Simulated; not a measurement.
# Band gap of WS2/WSe2 (heterobilayer) from density functionals to GW

Wanted: a ladder of band gaps for WS2/WSe2 (heterobilayer), from density functionals to G0W0.

Program: an electronic-structure code. Level of theory: density functionals, hybrids and G0W0, plane waves, PAW. Results are calculated unless marked as measured.

**1. The structure**

The cell holds 6 atoms: 2 W, 2 S and 2 Se. Cell: a = 3.219 Å, b = 3.219 Å, c = 42.100 Å, α = 90.0°, β = 90.0°, γ = 120.0°. Regions: layer 1 (WS2), 3 atoms (1 W and 2 S); layer 2 (WSe2), 3 atoms (1 W and 2 Se). Vacuum lies along c.

The structure was relaxed with PBE-D3(BJ). At the settings of the band run the largest force is still 0.12 eV/Å. The runs that relaxed it are not among those shown. Spin-orbit coupling is left out unless a step names it. The default PAW set here is soft_2. Its files were made with PBE. The Coulomb interaction is cut off across the vacuum.

**2. PBE on the 9×9×1 mesh**

Levels along a band path and on the mesh show where this functional puts the band edges.

This step: DFT, PBE, plane waves, PAW.

Contents of input.yaml:

```yaml
crystal:
  lattice:
    - [3.2186971181, 0.0, 0.0]
    - [-1.6093485591, 2.7874734714, 0.0]
    - [0.0, 0.0, 42.1]
  atoms:
    - { symbol: W, position: [0.3333333333, 0.6666666667, 0.424600387] }
    - { symbol: S, position: [0.6666666667, 0.3333333333, 0.4614592014] }
    - { symbol: S, position: [0.6666666667, 0.3333333333, 0.3876700967] }
    - { symbol: W, position: [0.6666666667, 0.3333333333, 0.571715632] }
    - { symbol: Se, position: [0.0, 0.0, 0.6123299033] }
    - { symbol: Se, position: [0.0, 0.0, 0.5311489158] }
  periodic: [true, true, false]
kpoints:
  mp_grid: { grid: [9, 9, 1] }
  band_path:
    path:
      - [0, 0, 0]
      - [0.5, 0, 0]
      - [0.3333333333333, 0.3333333333333, 0]
      - [0, 0, 0]
    npoints: 10
hamiltonian:
  xc: pbe
scf:
  occupations: { method: fermi_dirac, width: 0.02 }
  n_extra_bands: 6
output:
  eigenvalues: true
  forces: true
  stress: true
  write_density: true
  write_potential: true
  elf: true
  volumetric_format: npy
```

The run is started by

```bash
dft run input.yaml --threads 3 --pin off --max-ram 92160MiB --backend cuda --events-out ev --progress --plain --runs-dir out --devices 1 --max-vram 13GiB  # rebuilt from the run's record
```

Numbers of over 12 decimals in the logs are rounded to 6 here.

The log of the run:

```text
scf.n_extra_bands = 6 over 36 filled bands (N_el = 72.0): the run solves 42 bands
GPUs: using 1 of 1 available (devices: 1).
Engine: dft, x86_64-unknown-linux-gnu
Pseudopotentials: kind: paw
Pseudopotential: W, paw, valence charge 14, recommended cutoff 420 eV (normal), W.paw
Pseudopotential: S, paw, valence charge 6, recommended cutoff 420 eV (normal), S.paw
Pseudopotential: Se, paw, valence charge 16, recommended cutoff 420 eV (normal), Se.paw
Functional definition: PBE
  parameter kappa = 0.804
  parameter beta = 0.066725
  exchange = pbe_x(kappa = kappa, mu = beta*pi^2/3)
  correlation = pbe_c(beta = beta)
device memory: the entry about to start is reckoned to put 6.1 GiB on a device that reports 37.1 GiB free (of which the cap on the GPU budget leaves the run 13.0 GiB)
GPU FFT provider: cuFFT
GPU libraries: cuBLAS 13.8.2, cuFFT 12.4.0, cuSOLVER 12.3.4
Crystal: 6 atoms, lattice volume = 377.723 Å³
Basis set: ecut = 420 eV, 7497 PW (Γ), exchange–correlation on 48×48×576 points (8 copies of the dense FFT grid, shifted against one another)
Bands: 42, of which v1, the nominal top of the filled ones, is band 36 counted from 1 (35 counted from 0)
Symmetry: 6 space group operations
Space group: P3m1 (ITA 156), of the structure as read, at distance tolerance 7.2e-5 Å
k-points: 12 of 81 (time reversal used)
Non-local potential: W, projectors of the file, l = 0: 3, l = 1: 2, l = 2: 2, l = 3: 1
Non-local potential: S, projectors of the file, l = 0: 2, l = 1: 2, l = 2: 2
Non-local potential: Se, projectors of the file, l = 0: 2, l = 1: 2, l = 2: 3, l = 3: 1
PAW form: soft (Blöchl's): semilocal exchange-correlation on the pseudo side does not see the compensation charge
PAW one-centre angular grid: W, 590 points (default); XC on 64 Gauss nodes
PAW one-centre angular grid: S, 110 points (default); XC on 64 Gauss nodes
PAW one-centre angular grid: Se, 590 points (default); XC on 64 Gauss nodes
Initial density: superposition of atomic densities (neutral atoms: chi_scale 0, normalization atom), corrected by the library's trained network
Initial wavefunctions: pseudopotential atomic-orbital guess
GPU buffer pool allocated for 165888 grid points (all kernels)
GPU transforms: local potential and band sums: pruned to the plane-wave sphere, on 24×24×288
Functional: x = pbe(κ = 0.804, μ = 0.219515), c = pbe(β = 0.066725)
SCF iter   1: F=—  HF=-33515.912907 eV  |F-HF|=—  |Δ(HF+E_count)|=         —  Δρ=2.83e-3  dr2=5.25e-2  ethr=1.77e-3  ⟨swp⟩=13.9  Hψ=3064  notcnv=0
preconditioner: auto → Resta (q_TF=auto, 2.070 Å⁻¹)  ε∞=3.0  [insulator: Δε(μ)=1.035 eV  Ē_g=8.171 eV  σ=0.020 eV  W_gap=1.00  n_scr=26 (ndim 8)  ℏωp=11.5 eV  f_vac=0.691  D(μ)=0.00/eV (n_scr^D=0)  ε∞_Penn≈3.0  vacuum switching on, ρ_ref=4.8e-3 e/Å³]
SCF iter   2: F=—  HF=-33515.924342 eV  |F-HF|=—  |Δ(HF+E_count)|=   1.14e-2  Δρ=1.87e-3  dr2=6.27e-2  ethr=7.29e-5  ⟨swp⟩=4.1  Hψ=1267  notcnv=0  defer=16
SCF iter   3: F=—  HF=-33515.921767 eV  |F-HF|=—  |Δ(HF+E_count)|=   2.57e-3  Δρ=1.10e-3  dr2=5.49e-3  ethr=7.29e-5  ⟨swp⟩=3.2  Hψ=820  notcnv=0  defer=16
SCF iter   4: F=—  HF=-33515.924167 eV  |F-HF|=—  |Δ(HF+E_count)|=   2.40e-3  Δρ=5.04e-4  dr2=2.73e-3  ethr=7.63e-6  ⟨swp⟩=3.6  Hψ=989  notcnv=0  defer=16
SCF iter   5: F=—  HF=-33515.924019 eV  |F-HF|=—  |Δ(HF+E_count)|=   1.48e-4  Δρ=1.08e-4  dr2=5.19e-5  ethr=3.79e-6  ⟨swp⟩=2.8  Hψ=772  notcnv=0  defer=16
SCF iter   6: F=—  HF=-33515.924459 eV  |F-HF|=—  |Δ(HF+E_count)|=   4.40e-4  Δρ=5.82e-5  dr2=2.81e-5  ethr=7.21e-8  ⟨swp⟩=3.5  Hψ=1132  notcnv=0  defer=16
SCF iter   7: F=—  HF=-33515.924462 eV  |F-HF|=—  |Δ(HF+E_count)|=   2.07e-6  Δρ=2.18e-5  dr2=6.85e-6  ethr=3.91e-8  ⟨swp⟩=3.0  Hψ=820  notcnv=0  defer=16
SCF iter   8: F=—  HF=-33515.924462 eV  |F-HF|=—  |Δ(HF+E_count)|=   3.37e-7  Δρ=9.19e-6  dr2=6.59e-7  ethr=9.51e-9  ⟨swp⟩=3.2  Hψ=813  notcnv=0  defer=16
SCF iter   9: F=—  HF=-33515.924462 eV  |F-HF|=—  |Δ(HF+E_count)|=   1.57e-7  Δρ=6.67e-6  dr2=4.24e-7  ethr=9.15e-10  ⟨swp⟩=3.3  Hψ=1045  notcnv=0  defer=16
SCF iter  10: F=-33515.924462 eV  HF=-33515.924462 eV  |F-HF|=3.22e-8  |Δ(HF+E_count)|=   5.08e-8  Δρ=1.88e-6  dr2=2.37e-8  ethr=1.39e-10  ⟨swp⟩=24.8  Hψ=6100  notcnv=0
SCF 1 converged in 10 iterations: F = -33515.924462 eV  dr2 = 2.37e-8
[...]
device memory: the entry about to start is reckoned to put 4.1 GiB on a device that reports 40.9 GiB free (of which the cap on the GPU budget leaves the run 13.0 GiB)
NSCF: frozen V_eff on 31 k-points
WARN: The output density's exchange-correlation potential varies sharply where the density is thin. Do not read a vacuum level from v_tot or v_xc, or from such a field of the output density. On a cell that repeats whose density bears no net charge and no dipole along the vacuum's axis use v_es (v_loc + v_h of the components); under efield.dipole_correction with no amplitude use v_es + v_field, which holds any externa [...]
SCF converged after 10 iterations
Free energy (F): -33515.924462 eV
Harris-Foulkes:  -33515.924462 eV  (|F-HF|=3.22e-8)
Internal energy: -33515.924462 eV  (E = F + TS)
E sigma→0 (E₀):  -33515.924462 eV
Fermi energy:    -4.545848 eV
--- Per-component energies (eV) ---
  E_band       = -2279.214420
  E_kinetic    = 1356.209632
  E_local      = -360890.320902  (includes V_loc(G=0)·N_el)
  E_nonlocal   = -1132.661051
  E_hartree    = 179531.254548
  E_xc         = -938.880603
  E_vxc        = -852.067229  (∫ρ·V_xc dr)
  E_paw        = -22148.551841  (= ΣΔE_a)
  E_vpaw       = 177.177429  (= ΣTr[D̂ρ^β])
  E_aug_tail   = -0.001318  (compensation charges beyond the density's cutoff)
  E_ewald      = 170707.027073
  E_smearing   = -0.000000  (= −TS)
  E_closure    = -0.000000  (closes the sum)
  Σ components = -33515.924462   (vs F -33515.924462, Δ=0.00e0)
--- Forces (eV/Å), atoms counted from 1 ---
  atom   1  W     -0.00000000    -0.00000000    -0.08830372
  atom   2  S      0.00000000     0.00000000    -0.02901037
  atom   3  S      0.00000000     0.00000000    -0.12102966
  atom   4  W     -0.00000000    -0.00000000     0.08461650
  atom   5  Se     0.00000000    -0.00000000     0.12397924
  atom   6  Se     0.00000000     0.00000000     0.02973568
  max |Σ_I F_I| component: 1.23e-5 eV/Å
--- 2D stress c σ (N/m, compression-positive) ---
        4.345633      -0.000000       0.000000
       -0.000000       4.345633       0.000000
        0.000000       0.000000       0.000000
  P = ½ c Tr σ = 4.3456 N/m
--- Band table (eV; the first three rows and the last of 12) ---
  k-point 0: bands = [... 32 lower, -6.0511, -6.0511, -5.8587, -5.0497, -2.8998, -2.8998, -2.6970, -2.6970, ... 2 higher]
  k-point 1: bands = [... 32 lower, -6.3778, -6.1667, -5.8802, -5.3312, -3.0334, -2.9609, -2.8710, -2.5493, ... 2 higher]
  k-point 2: bands = [... 32 lower, -6.6625, -6.5376, -6.2761, -6.0108, -3.4473, -3.1579, -3.0287, -2.6434, ... 2 higher]
  k-point 11: bands = [... 32 lower, -7.8749, -7.6753, -5.6908, -5.0818, -4.0349, -3.1139, -2.5175, -2.3534, ... 2 higher]
```

The job ended after 10 s (1 × NVIDIA H100 80GB HBM3 (shared by 6 runs) with 3 threads of AMD EPYC 7R13 (Zen 3), shared host; peak memory 1.1 GiB).

Reading the cycles: dr2 is the Hartree energy of the density residual (eV), the measure of convergence; HF is the Harris–Foulkes estimate of the energy, which meets the free energy F at convergence.

This step gave:

```yaml
filled_bands: 36
gap: 1.015 eV
valence_top_at: Γ
conduction_bottom_at: K
least_direct_gap: 1.047 eV
cell_height: 42.1 Å
thickness_between_outer_atoms: 9.458 Å
ionisation_potential_top_face: 4.959 eV
electron_affinity_top_face: 3.944 eV
```

Over mesh and path the gap is 1.015 eV, from k = Γ to k = (0.333, 0.333, 0.000). The least direct gap found is 1.047 eV, at k = (0.333, 0.333, 0.000). The program's warnings for this run: xc potential rough in thin density.

**3. PBE+SOC on the 9×9×1 mesh**

This run has two-component orbitals with spin-orbit coupling.

This step: DFT, PBE with spin-orbit coupling, plane waves, PAW.

input.yaml, the sections that differ from step 2:

```yaml
kpoints:
  mp_grid: { grid: [9, 9, 1] }
  band_path:
    path: [[0.0, 0.0, 0.0], [0.5, 0.0, 0.0], [0.3333333333, 0.3333333333, 0.0]]
    npoints: 1
scf:
  occupations: { method: fermi_dirac, width: 0.02 }
  n_extra_bands: 12
magnetization:
  noncollinear: true
  spin_orbit: true
output:
  eigenvalues: true
  forces: true
  stress: true
# crystal, hamiltonian: as in step 2
```

The log of the run:

```text
[...]
GPUs: using 1 of 1 available (devices: 1).
[...]
non-collinear run that drives no moment, with spin-orbit: no starting moment large enough to seed its density (crystal.atoms[].spin), no starting occupations that ask for one, no magnetisation constraint and no magnetic field, so the semilocal B_xc is pinned to zero
[...]
GPU FFT provider: cuFFT
GPU libraries: cuBLAS 13.8.2, cuFFT 12.4.0, cuSOLVER 12.3.4
Crystal: 6 atoms, lattice volume = 377.723 Å³
Basis set: ecut = 420 eV, 7497 PW (Γ), exchange–correlation on 48×48×576 points (8 copies of the dense FFT grid, shifted against one another)
Bands: 84, of which v1, the nominal top of the filled ones, is band 72 counted from 1 (71 counted from 0)
Symmetry: 6 space group operations + 6 with time reversal
[...]
k-points: 12 of 81 (time reversal used)
[...]
atom   2  S      0.00000000    -0.00000000    -0.03065814
  atom   3  S      0.00000000     0.00000000    -0.11878522
  atom   4  W     -0.00000000    -0.00000000     0.08469183
  atom   5  Se     0.00000000     0.00000000     0.13167539
  atom   6  Se     0.00000000     0.00000000     0.02129423
  max |Σ_I F_I| component: 7.55e-6 eV/Å
--- 2D stress c σ (N/m, compression-positive) ---
        4.280154      -0.000000       0.000000
       -0.000000       4.280154       0.000000
        0.000000       0.000000       0.000000
  P = ½ c Tr σ = 4.2802 N/m
--- Band table (eV; the first three rows and the last of 12) ---
  k-point 0: bands = [... 68 lower, -5.7490, -5.7490, -5.0073, -5.0073, -2.9686, -2.9686, -2.9183, -2.9183, ... 8 higher]
  k-point 1: bands = [... 68 lower, -5.8325, -5.7900, -5.3168, -5.2706, -3.1667, -3.1153, -2.9313, -2.8899, ... 8 higher]
  k-point 2: bands = [... 68 lower, -6.2495, -6.2495, -5.9558, -5.9462, -3.4853, -3.4852, -3.1918, -3.1614, ... 8 higher]
  k-point 11: bands = [... 68 lower, -5.8967, -5.4599, -5.2822, -4.8591, -4.0572, -4.0352, -3.2142, -3.1238, ... 8 higher]
[key lines of the parts left out:]
SCF converged after 12 iterations
Magnetization: |M| = 0.0000 μB,  M = (+0.0000, +0.0000, +0.0000) μB
Free energy (F): -33565.459355 eV
Fermi energy:    -4.461013 eV
```

The job ended after 6.5 s (1 × NVIDIA H100 80GB HBM3 (shared by 6 runs) with 3 threads; peak memory 1.2 GiB; 10 s of CPU time).

Numbers from this step:

```
gap                             : 0.8020 eV
valence top at                  : K
conduction bottom at            : K
least direct gap                : 0.8020 eV
cell height                     : 42.1 Å
thickness between outer atoms   : 9.458 Å
ionisation potential (top face) : 4.766 eV
electron affinity (top face)    : 3.964 eV
```

Over mesh and listed points the gap is 0.802 eV, direct, at k = (0.333, 0.333, 0.000). PBE+SOC against PBE: 0.802 − 1.015 = −0.213 eV. Mesh, set of files and cutoff are the same, but the valence top lies at another k point, so this need not be the shift of one pair of states. The spin-orbit run sees mesh and listed points alone, so its gap is an upper bound: the coupling can move an edge off these points, the more so as this crystal has no centre of inversion, and the change over the zone, its sign included where it is small, is not known.

**4. HSE06 on the 9×9×1 mesh**

HSE06 mixes in a quarter of exact exchange at short range.

This step: DFT, HSE06, plane waves, PAW.

Changes to input.yaml since step 3:

```diff
@@ -19,12 +19,7 @@
 hamiltonian:
-  xc: pbe
+  xc: hse06
 scf:
-  occupations: { method: fermi_dirac, width: 0.02 }
-  n_extra_bands: 12
-magnetization:
-  noncollinear: true
-  spin_orbit: true
+  occupations: { method: fixed }
+  n_extra_bands: 6
 output:
   eigenvalues: true
-  forces: true
-  stress: true
```

The log of the run:

```text
[...]
GPUs: using 1 of 1 available (devices: 1).
[...]
davidson cushion auto → on  (no smearing: the cushion is to keep the highest requested band from converging to the state above it; pin scf.eigensolver.cushion to override)
[...]
GPU FFT provider: cuFFT
GPU libraries: cuBLAS 13.8.2, cuFFT 12.4.0, cuSOLVER 12.3.4
Crystal: 6 atoms, lattice volume = 377.723 Å³
Basis set: ecut = 420 eV, 7497 PW (Γ)
[...]
k-point 0: bands = [... 32 lower, -6.5542, -6.5542, -6.3205, -5.4424, -2.6090, -2.6090, -2.4374, -2.4374, ... 2 higher]
  k-point 1: bands = [... 32 lower, -6.9209, -6.7230, -6.3587, -5.7569, -2.7926, -2.6810, -2.6338, -2.2257, ... 2 higher]
  k-point 2: bands = [... 32 lower, -7.3022, -7.1631, -6.8169, -6.5082, -3.2636, -2.9496, -2.8032, -2.3369, ... 2 higher]
  k-point 11: bands = [... 32 lower, -8.7072, -8.4238, -6.1049, -5.4549, -4.0013, -2.9634, -2.2317, -2.0009, ... 2 higher]
  the weakly bound empty levels are not read free of the cell's end (exact_exchange)
[key lines of the parts left out:]
Free energy (F): -33521.931336 eV
Fermi energy:    -5.442394 eV
```

Elapsed: 43 s, on 1 × NVIDIA H100 80GB HBM3 (shared by 6 runs) with 3 threads; peak memory 2.1 GiB; 74 s of CPU time.

This step gave:

- gap: 1.441 eV
- valence top at: Γ
- conduction bottom at: K
- least direct gap: 1.454 eV
- ionisation potential (top face): 5.370 eV
- electron affinity (top face): 3.929 eV
- exact-exchange fraction: 0.25

Over mesh and listed points the gap is 1.441 eV, from k = Γ to k = (0.333, 0.333, 0.000). The least direct gap found is 1.454 eV, at k = (0.333, 0.333, 0.000). HSE06 against PBE: 1.441 − 1.015 = +0.426 eV, with the same mesh, files and cutoff, and both edges at the same k points.

**5. G0W0@PBE, 9×9×1 mesh, 732 empty bands, screening to 90 eV**

G0W0 replaces the xc potential by a self-energy built once from the orbitals of the start. Levels are corrected in the window of bands that the input names, at points of the mesh.

This step: G0W0 on PBE, plane waves, PAW.

Changes to input.yaml since step 4:

```diff
@@ -15,11 +15,12 @@
   mp_grid: { grid: [9, 9, 1] }
-  band_path:
-    path: [[0.0, 0.0, 0.0], [0.5, 0.0, 0.0], [0.3333333333, 0.3333333333, 0.0]]
-    npoints: 1
 hamiltonian:
-  xc: hse06
+  xc: pbe
 scf:
   occupations: { method: fixed }
-  n_extra_bands: 6
-output:
-  eigenvalues: true
+  convergence: { dr2_threshold: 1.0e-10 }
+gw:
+  n_empty_bands: 732
+  ecut_chi: 90.0
+  qp_bands: [v2, c2]
+  qp_kpoints: band_edges
+  screening: { model: contour_deformation }
```

The log of the run:

```text
GPUs: using 1 of 1 available (devices: 1).
[...]
GPU FFT provider: cuFFT
GPU libraries: cuBLAS 13.8.2, cuFFT 12.4.0, cuSOLVER 12.3.4
Crystal: 6 atoms, lattice volume = 377.723 Å³
Basis set: ecut = 420 eV, 7497 PW (Γ)
Bands: 44, of which v1, the nominal top of the filled ones, is band 36 counted from 1 (35 counted from 0)
Symmetry: 6 space group operations
[...]
k-points: 12 of 81 (time reversal used)
[...]
1    38     -2.9604   -13.7905    -4.0288   -18.3106  0.7422    -2.4633    -2.4691  root
[...]
11    35     -5.6903   -18.8602     0.3837   -18.2948  0.7427    -5.8725    -5.8720  root
    11    36     -5.0813   -18.3627     0.4559   -17.6795  0.7453    -5.3094    -5.3086  root
    11    37     -4.0344   -15.7805    -3.4850   -19.7042  0.7421    -3.5921    -3.5957  root
    11    38     -3.1134   -15.7520    -3.8047   -19.9700  0.7395    -2.6966    -2.7001  root
[key lines of the parts left out:]
SCF converged after 14 iterations
Free energy (F): -33515.924547 eV
Fermi energy:    -5.049129 eV
```

Run time: 3 min. Hardware: 1 × NVIDIA H100 80GB HBM3 (shared by 6 runs) with 3 threads; peak memory 3.7 GiB.

Numbers from this step:

```
bands summed                                    : 768
plane waves in the screening matrix             : 791
G0W0 gap over the corrected points              : 1.652 eV
k of the valence top                            : 0, 0, 0
k of the conduction bottom                      : 0.3333, 0.3333, 0
starting gap on the mesh                        : 1.015 eV
Z at the valence top                            : 0.7451
Z at the conduction bottom                      : 0.7421
least direct G0W0 gap over the corrected points : 1.713 eV
```

Over 9 of 12 irreducible mesh points the G0W0 gap is 1.652 eV, from k = Γ to k = (0.333, 0.333, 0.000). The PBE gap of this run on the mesh is 1.015 eV. The two states that bound the G0W0 gap lie that far apart at the start, so the correction of the gap is 1.652 − 1.015 = +0.637 eV.

[end of part 1 of 2]

[Paths, hosts, dates, memory and timing lines, banners, echoed tables and standing remarks are left out of the program output.]

[Logs are printed without paths, hosts, clocks, repeated set-up lines and the standing remarks that a program may print on its own settings, such as how far it seeks lower states.]

[Runs of the session that timed out or met a known fault of the program may be left out.]

[Cells called generated may have been cut or substituted from an entry of the Crystallography Open Database or the Materials Project.]

[Hosts, paths, dates, database ids (printed as entryN), source tags and the programs' standing remarks are cut or masked in the printed files.]
